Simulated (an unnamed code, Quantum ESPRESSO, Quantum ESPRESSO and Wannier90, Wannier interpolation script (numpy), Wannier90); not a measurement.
# Berry curvature and Hall response of free-standing triangular Pd monolayer, spacing 3.069 A

Wanted: a Wannier model of free-standing triangular Pd monolayer, spacing 3.069 A with spin–orbit coupling, checked against the run, and its Hall response.

Main program and level: Quantum ESPRESSO and Wannier90; PBEsol, plane waves, spinors with spin–orbit coupling; Wannier interpolation.

Most raw output is cut from this account.

In doubt: a PseudoDojo file used here is known to give poor structures and forces, which bears on pressures, cells, forces and phonons.

## (1) The starting structure

The cell holds 1 atom: 1 Pd. Its edges and angles: a = 3.069 Å, b = 3.069 Å, c = 14.000 Å, α = 90.0°, β = 90.0°, γ = 120.0°. model lattice. Vacuum lies along c.

 

## (2) SCF on spinors

Without spin–orbit coupling the anomalous Hall conductivity of a collinear magnet vanishes, so the run uses two-component states. It also sets the energy scale for the windows of the Wannier step. With the coupling on, the direction of the moments lowers the symmetry and decides which components may be finite.

Starting order: parallel moments, majority spin along (0.00, 0.00, 1.00).

File scf.in:

```
&control
  calculation = 'scf', prefix = 'w', outdir = './tmp', pseudo_dir = './pseudo'
/
&system
  ibrav = 0, nat = 1, ntyp = 1
  ecutwfc = 70
  occupations = 'smearing', smearing = 'fd', degauss = 0.003675
  nbnd = 29
  noncolin = .true., lspinorb = .true.
  starting_magnetization(1) = 0.050, angle1(1) = 0.0000, angle2(1) = 0.0000
/
&electrons
  conv_thr = 1e-09, mixing_beta = 0.4, mixing_mode = 'plain', electron_maxstep = 100
/
CELL_PARAMETERS angstrom
 3.06900000 0.00000000 0.00000000
 -1.53450000 2.65783200 0.00000000
 0.00000000 0.00000000 14.00000000
ATOMIC_SPECIES
 Pd 1.0 Pd.upf
ATOMIC_POSITIONS crystal
 Pd 0.00000000 0.00000000 0.50000000
K_POINTS automatic
 8 8 1 0 0 0
```

Launch:

```sh
OMP_NUM_THREADS=1 mpirun -n 4 pw.x -nk 4 -in scf.in > scf.out
```

Elapsed: 25 s, on 4 MPI ranks of Intel Xeon Platinum 8375C at 2.90GHz (Ice Lake), shared host.

Numbers from this step:

| Property | Result |
| --- | --- |
| Fermi energy | -2.636 eV |
| magnetization | 0, 0, 0.37 μB |
| absolute magnetization | 0.38 μB |

Spin moment in the sphere by atom:

| atom | x (μB) | y (μB) | z (μB) | size |
| --- | --- | --- | --- | --- |
| Pd1 | 0.000 | 0.000 | 0.364 | 0.364 |

The run ends ferromagnetic, in the typed pattern.

## (3) Reference path

A path that lies mostly off the mesh serves as the test of the interpolation.

File bands.in:

```
&control
  calculation = 'bands', prefix = 'w', outdir = './tmp', pseudo_dir = './pseudo', verbosity = 'low'
/
&system
  ibrav = 0, nat = 1, ntyp = 1
  ecutwfc = 70
  occupations = 'smearing', smearing = 'fd', degauss = 0.003675
  nbnd = 29
  noncolin = .true., lspinorb = .true.
  starting_magnetization(1) = 0.050, angle1(1) = 0.0000, angle2(1) = 0.0000
/
&electrons
  conv_thr = 1e-09, mixing_beta = 0.4, mixing_mode = 'plain', electron_maxstep = 100, diago_full_acc = .true.
/
CELL_PARAMETERS angstrom
 3.06900000 0.00000000 0.00000000
 -1.53450000 2.65783200 0.00000000
 0.00000000 0.00000000 14.00000000
ATOMIC_SPECIES
 Pd 1.0 Pd.upf
ATOMIC_POSITIONS crystal
 Pd 0.00000000 0.00000000 0.50000000
K_POINTS crystal_b
4
 0.00000000 0.00000000 0.00000000 10
 0.50000000 0.00000000 0.00000000 10
 0.33333333 0.33333334 0.00000000 10
 0.00000000 0.00000000 0.00000000 10
```

Launch:

```sh
OMP_NUM_THREADS=1 mpirun -n 4 pw.x -nk 4 -in bands.in > bands.out
```

It took 34 s on 4 MPI ranks; 2.2 min of CPU time.

## (4) States on the Wannier mesh

This interface needs every point of a uniform mesh, without symmetry, and many empty states for the outer window.

File nscf.in:

```
&control
  calculation = 'nscf', prefix = 'w', outdir = './tmp', pseudo_dir = './pseudo', verbosity = 'low'
/
&system
  ibrav = 0, nat = 1, ntyp = 1
  ecutwfc = 70
  occupations = 'smearing', smearing = 'fd', degauss = 0.003675
  nbnd = 89
  noncolin = .true., lspinorb = .true.
  starting_magnetization(1) = 0.050, angle1(1) = 0.0000, angle2(1) = 0.0000
  nosym = .true., noinv = .true.
/
&electrons
  conv_thr = 1e-09, mixing_beta = 0.4, mixing_mode = 'plain', electron_maxstep = 100, diago_full_acc = .true.
/
CELL_PARAMETERS angstrom
 3.06900000 0.00000000 0.00000000
 -1.53450000 2.65783200 0.00000000
 0.00000000 0.00000000 14.00000000
ATOMIC_SPECIES
 Pd 1.0 Pd.upf
ATOMIC_POSITIONS crystal
 Pd 0.00000000 0.00000000 0.50000000
K_POINTS crystal
25
 0.0000000000 0.0000000000 0.0000000000 0.04000000
 0.0000000000 0.2000000000 0.0000000000 0.04000000
 0.0000000000 0.4000000000 0.0000000000 0.04000000
 ... (the rest of the uniform mesh)
```

Launch:

```sh
OMP_NUM_THREADS=1 mpirun -n 4 pw.x -nk 4 -in nscf.in > nscf.out
```

It took 2 min on 4 MPI ranks.

## (5) Overlaps, projections and spin matrices

Overlaps between neighbouring points give spreads and the position operator; the spin matrices serve the spin current.

File pw2wan.in:

```
&inputpp
  outdir = './tmp', prefix = 'w', seedname = 'w'
  write_mmn = .true., write_amn = .true., write_spn = .true., spn_formatted = .true.
/
```

Launch:

```sh
OMP_NUM_THREADS=1 mpirun -n 4 pw2wannier90.x -in pw2wan.in > pw2wannier90.out
```

Run time: 17 s. Hardware: 4 MPI ranks; 67 s of CPU time.

## (6) Wannier90

Wannier90 first disentangles the subspace, then fixes the gauge.

File w.win:

```
num_wann = 18
num_bands = 81
exclude_bands = 1-8
dis_win_max = 25.78
dis_froz_max = 0.36
dis_num_iter = 200
dis_conv_tol = 1e-7
dis_mix_ratio = 0.8
num_iter = 200
conv_tol = 1e-6
conv_window = 4
num_print_cycles = 50
guiding_centres = true
spinors = true
spn_formatted = true
write_u_matrices = true
begin projections
f=0.000000,0.000000,0.500000:s;p;d
end projections
begin unit_cell_cart
ang
 3.06900000 0.00000000 0.00000000
 -1.53450000 2.65783200 0.00000000
 0.00000000 0.00000000 14.00000000
end unit_cell_cart
begin atoms_frac
Pd 0.00000000 0.00000000 0.50000000
end atoms_frac
mp_grid = 5 5 1
begin kpoints
 0.0000000000 0.0000000000 0.0000000000
 0.0000000000 0.2000000000 0.0000000000
 0.0000000000 0.4000000000 0.0000000000
 ... (the rest of the uniform mesh)
end kpoints
```

Launch:

```sh
OMP_NUM_THREADS=1 mpirun -n 4 wannier90.x w > wannier90.out
```

Read from the output:

```yaml
gauge_invariant_spread: 15.94 Å²
diagonal_spread: 0.01241 Å²
off_diagonal_spread: 4.643 Å²
total_spread: 20.60 Å²
```

## (7) Check of the interpolation

Before any sum the model is held against the path.

File w.win:

```
(the same file with)
geninterp = true
```

Launch:

```sh
OMP_NUM_THREADS=1 postw90.x w > geninterp.out
```

Run time: 0.63 s. Hardware: 1 MPI rank.

Wannier model against the run's bands. The electronic bands at the labelled points (eV, zero at the Fermi level; # counts the bands kept):

| point | #7 | #8 | #9 | #10 | #11 | #12 | #13 | #14 |
| --- | --- | --- | --- | --- | --- | --- | --- | --- |
| Γ | -0.81 | -0.68 | -0.24 | -0.12 | -0.01 | 0.17 | 2.79 | 2.83 |
| halfway | -0.65 | -0.49 | -0.28 | -0.24 | -0.03 | 0.00 | 7.31 | 7.38 |
| M | -0.18 | -0.14 | 0.17 | 0.40 | 3.47 | 3.50 | 5.66 | 5.80 |
| halfway | -0.46 | -0.27 | -0.26 | -0.13 | 4.55 | 4.61 | 5.87 | 6.00 |
| K | -0.98 | -0.77 | -0.36 | -0.16 | 6.62 | 6.74 | 7.03 | 7.10 |
| halfway | -0.48 | -0.45 | -0.24 | -0.18 | 0.41 | 0.55 | 8.06 | 8.14 |
| Γ | -0.81 | -0.68 | -0.24 | -0.12 | -0.01 | 0.17 | 2.79 | 2.83 |

The same for DFT:

| point | #7 | #8 | #9 | #10 | #11 | #12 | #13 | #14 |
| --- | --- | --- | --- | --- | --- | --- | --- | --- |
| Γ | -0.81 | -0.68 | -0.24 | -0.12 | -0.01 | 0.17 | 2.79 | 2.83 |
| M | -0.18 | -0.13 | 0.18 | 0.42 | 3.30 | 3.33 | 5.48 | 5.61 |
| K | -0.99 | -0.77 | -0.36 | -0.16 | 6.42 | 6.54 | 6.62 | 6.70 |
| Γ | -0.81 | -0.68 | -0.24 | -0.12 | -0.01 | 0.17 | 2.79 | 2.83 |

This step gave:

```
miss along the path near the Fermi energy, r.m.s.  : 0.0081 eV
miss along the path near the Fermi energy, largest : 0.0385 eV
```

## (8) Hall conductivity by postw90

postw90 sums the same curvature point by point at zero temperature, here on a coarse mesh as a check of size and sign.

File w.win:

```
(the same file with)
berry = true
berry_task = ahc
berry_kmesh = 60 60 1
fermi_energy_min = -3.6360
fermi_energy_max = -1.6360
fermi_energy_step = 0.1
```

Launch:

```sh
OMP_NUM_THREADS=1 mpirun -n 4 postw90.x w > ahc.out
```

T = 0 K, mesh [60, 60, 1]. Anomalous Hall conductivity, xy against shift of the Fermi energy, zero at the Fermi energy typed for the model:

| shift of the Fermi energy (eV) | anomalous Hall conductivity, xy (e²/h) |
| --- | --- |
| -1.000 | -1 |
| -0.900 | -0.74 |
| -0.800 | 0.251 |
| -0.700 | -1.62 |
| -0.600 | -0.305 |
| -0.500 | 0.364 |
| -0.400 | -2.24 |
| -0.300 | -0.843 |
| -0.200 | 0.338 |
| -0.100 | 2.43 |
| 0.000 | 2.33 |
| 0.100 | 0.6 |
| 0.200 | 0.089 |
| 0.300 | 0.072 |
| 0.400 | 0.073 |
| 0.500 | 0.061 |
| 0.600 | 0.051 |
| 0.700 | 0.05 |
| 0.800 | 0.037 |
| 0.900 | 0.036 |
| 1.000 | 0.029 |

The scan is centred on the Fermi energy typed for the model. At zero temperature and on this coarse mesh it is a rough check: at zero shift it gives 2.327 against 1.889 from the script's dense sum.

## (9) Interpolation on dense meshes

Now the model is summed over the zone. Several meshes show the convergence; the finer ones use the symmetry of the state to skip equivalent points.

A script takes Wannier90's subspace and gauge as they are, with no iterations of its own, and reads the exact spin matrices. Pairs of states closer than 0.02 eV are damped in the spin and orbital sums (the key broadening serves the optics alone). Meshes are rounded to multiples of the Wannier mesh, and the results are averaged over the point group, which imposes its zeros and equalities. The key l_leaves_out drops the listed p shells from the orbital operator. The cell holds 14.0 Å along the normal, vacuum included. Logs give S/cm of that cell; tables and results give the sheet's conductance, and components with a current or field along the normal have no meaning. The axis is that of the majority spin, which the programs print as a positive magnetization.

File berry.in:

```
seed = w
model = wannier90
reduce_mesh = true
fermi_energy = -2.63600
temperature = 100
threads = 4
electrons = 10
moments = 0.000 -0.000 0.364
meshes = 60 60 1  130 130 1  195 195 1
outer_window = -5.9 25.78
frozen_window = -5.9 0.36
l_leaves_out = 2  # p shells of the metals
broadening = 0.2
plane = -0.5 -0.5 -0.0  1 0 0  0 1 0
plane_points = 61
node_window = 0.2
node_mesh = 14
```

Launch:

```sh
python berry.py berry.in
```

The job ended after 3.3 s (4 threads; peak memory 0.16 GiB; 7.4 s of CPU time).

The model follows the run's bands within 1.5 eV of the Fermi energy to 8.1 meV r.m.s. and 38 meV at worst, inside the 50 and 400 meV that were set as limits.

On the meshes from coarse to fine the Hall conductance at 100 K reads 1.895, 2.000 and 1.889 e²/h. The last step changes it by about 6 %.

On the meshes from coarse to fine the spin Hall component z:xy at 100 K reads 0.122, 0.138 and 0.134 (hbar/e) e²/h. The last step changes it by about 4 %.

T = 100 K, mesh [195, 195, 1]. Anomalous Hall conductivity, xy against shift of the Fermi energy, zero at the neutral filling:

| shift of the Fermi energy (eV) | anomalous Hall conductivity, xy (e²/h) |
| --- | --- |
| -1.50 | -1.45 |
| -1.35 | -0.781 |
| -1.20 | 0.776 |
| -1.05 | 0.042 |
| -0.95 | -0.283 |
| -0.80 | 0.863 |
| -0.65 | -0.795 |
| -0.50 | 0.362 |
| -0.35 | 0.574 |
| -0.20 | 1.06 |
| -0.05 | 2.37 |
| 0.00 | 1.89 |
| 0.05 | 1.08 |
| 0.20 | 0.102 |
| 0.35 | 0.07 |
| 0.50 | 0.058 |
| 0.65 | 0.048 |
| 0.80 | 0.04 |
| 0.95 | 0.034 |
| 1.05 | 0.03 |
| 1.20 | 0.026 |
| 1.35 | 0.022 |
| 1.50 | 0.019 |

Bands and moments of 0 K. Table of anomalous Nernst conductivity, xy by T:

| T (K) | anomalous Nernst conductivity, xy (nA/K) |
| --- | --- |
| 50 | 1.25 |
| 100 | 2.20 |
| 150 | 2.54 |
| 200 | 2.86 |
| 300 | 3.48 |
| 400 | 3.88 |
| 500 | 3.99 |

T = 100 K, mesh [195, 195, 1]. Spin Hall conductivity, z:xy against shift of the Fermi energy, zero at the neutral filling:

| shift of the Fermi energy (eV) | spin Hall conductivity, z:xy ((hbar/e) e²/h) |
| --- | --- |
| -1.50 | -1.05 |
| -1.40 | -0.202 |
| -1.30 | -0.48 |
| -1.20 | -0.388 |
| -1.10 | 0.171 |
| -1.00 | -0.941 |
| -0.90 | -0.563 |
| -0.80 | -0.218 |
| -0.65 | -0.242 |
| -0.55 | -0.575 |
| -0.45 | -0.23 |
| -0.35 | 1.06 |
| -0.25 | 1.39 |
| -0.15 | 1.20 |
| -0.05 | 0.178 |
| 0.00 | 0.134 |
| 0.05 | 0.143 |
| 0.15 | 0.015 |
| 0.25 | 0.078 |
| 0.35 | 0.113 |
| 0.45 | 0.126 |
| 0.55 | 0.128 |
| 0.65 | 0.126 |
| 0.80 | 0.118 |
| 0.90 | 0.112 |
| 1.00 | 0.105 |
| 1.10 | 0.099 |
| 1.20 | 0.093 |
| 1.30 | 0.087 |
| 1.40 | 0.082 |
| 1.50 | 0.077 |

The orbital current is built from atom-centred L of d and f shells and p of p-block atoms; its size, and at times its sign, hang on that choice and on the model.

T = 100 K, mesh [195, 195, 1]. Orbital Hall conductivity, z:xy against shift of the Fermi energy, zero at the neutral filling:

shift of the Fermi energy (eV), orbital Hall conductivity, z:xy ((hbar/e) e²/h) and a bar from the least value:
```
    -1.50       1.95 #####################
    -1.40       1.75 ###################
    -1.30       1.53 ##################
    -1.20       1.07 ##############
    -1.10       1.55 ##################
    -1.00       1.86 ####################
    -0.90       2.15 #######################
    -0.80       2.57 ##########################
    -0.65       3.05 ##############################
    -0.55       2.41 #########################
    -0.45       1.08 ##############
    -0.35       1.82 ####################
    -0.25       2.10 ######################
    -0.15       1.04 ##############
    -0.05       0.31 ########
     0.00       0.05 #####
     0.05      -0.33 ##
     0.15      -0.61 
     0.25      -0.55 
     0.35      -0.49 #
     0.45      -0.42 ##
     0.55      -0.36 ##
     0.65      -0.31 ##
     0.80      -0.25 ###
     0.90      -0.22 ###
     1.00      -0.19 ###
     1.10      -0.17 ####
     1.20      -0.15 ####
     1.30      -0.13 ####
     1.40      -0.11 ####
     1.50      -0.10 ####
```

Sign(Ω) log10(1 + |Ω|/Å²), Ω along z of the filled states over k along [1.0, 0.0, 0.0] and k along [0.0, 1.0, 0.0].

Ten even steps from '_' (-1.43) to '@' (0.57), each cell a mean:
```
######==**############==++######%%==--##############====####
##******##############****##****%%==::################++--**
==**++++@@##**########**##%%##++##++--##################**--
****##@@@@##++****####****++%%@@@@##**######################
######**++--....--++**++--..__::++****######################
######****==__++************##==::++**######################
##########**--##**==========++**++==**######################
############++##++==----------==++****######################
==**##******++##++==--::......::--==************##**==------
##**%%##**==::##++==--::..______..::==++**--==**##%%****####
##**++##%%--__++++==--::..__::..__..--====**--::**@@++**####
####**++@@**::..**====--..__..::__..::--==++++__--%%##++**##
####****%%##**==--**++==::..______..::--==++##::==**##%%**##
------==**######**++****==--::......::--==++##++******##**==
######################****++==----------==++##++############
######################**==++**============**##--**##########
######################**++::::**************##__==**########
########################**++::__..--++**++--....--++**######
######################**##@@@@%%++****######**++##@@@@##****
--**##################--++##++##%%##**########**##@@++++**==
**--++################::==%%****####**##############******##
####====##############--==%%######++==############**==######
```
Columns: k along [1.0, 0.0, 0.0] from -0.5 to 0.5; rows upwards: k along [0.0, 1.0, 0.0] from -0.5 to 0.5.

## (10) By hand

The log gives 522.8 S/cm for a cell 14.00 Å high. A sheet's conductance is that value times the height: 522.8 S/cm × 14.00×10⁻⁸ cm = 7.319×10⁻⁵ S. One quantum is e²/h = 3.874×10⁻⁵ S, so the sheet carries 1.889 e²/h, whatever the vacuum.

## (11) What came out

```json
{"state": "ferromagnetic", "anomalous Hall conductivity at 100 K, σ_xy": "1.889 e²/h", "anomalous Nernst conductivity at 100 K, α_xy": "2.20 nA/K", "spin Hall conductivity z:xy (spin:current,field) at 100 K": "0.134 (hbar/e) e²/h", "Wannier functions": "18, miss along the path 8.1 meV r.m.s. near the Fermi energy"}
```

What this shows: At 100 K the intrinsic Hall conductivity of the sheet is 1.89 e²/h. The spin Hall conductivity z:xy is 0.134 (hbar/e) e²/h. Within ±1.0 eV this spin Hall component is largest in size, about 1.4, with the Fermi energy shifted by -0.20 eV, and it changes sign in that range; away from zero shift the mesh wasn't checked. In doubt: the spin Hall value (on the coarsest mesh the averaging over the point group removed a part that isn't small against it). A shift of the Fermi energy by ±0.1 eV moves the largest component between 0.486 and 2.68 e²/h, so doping, disorder or another functional can change it much. The curvature on the map reaches about 89 Å². In the results only the spin Hall component with the spin along the moments is given; where spin–orbit splittings are small, it also hangs on the damping of close pairs (0.02 eV here). Only the intrinsic part is computed; wherever there are carriers, scattering adds side-jump and skew parts of either sign. The typed magnetic state was kept; it was not shown to be the lowest, and a real sample may order otherwise. The atoms were not relaxed.

[Logs and program files are shortened in this print: banners, set-up blocks, solver, clock and traceback lines can be left out without a mark of their own.]

[Logs are printed without paths, hosts, clocks, repeated set-up lines and the standing remarks that a program may print on its own settings, such as how far it seeks lower states.]

[Hosts, paths, dates, database ids (printed as entryN), source tags and the programs' standing remarks are cut or masked in the printed files.]

[Where a cell is said to come from a database of computed structures, the database is the Materials Project.]

[Lattice constants of own cells that a recipe calls measured were typed without a cited source.]

[This study's Quantum ESPRESSO runs used version 7.5.]
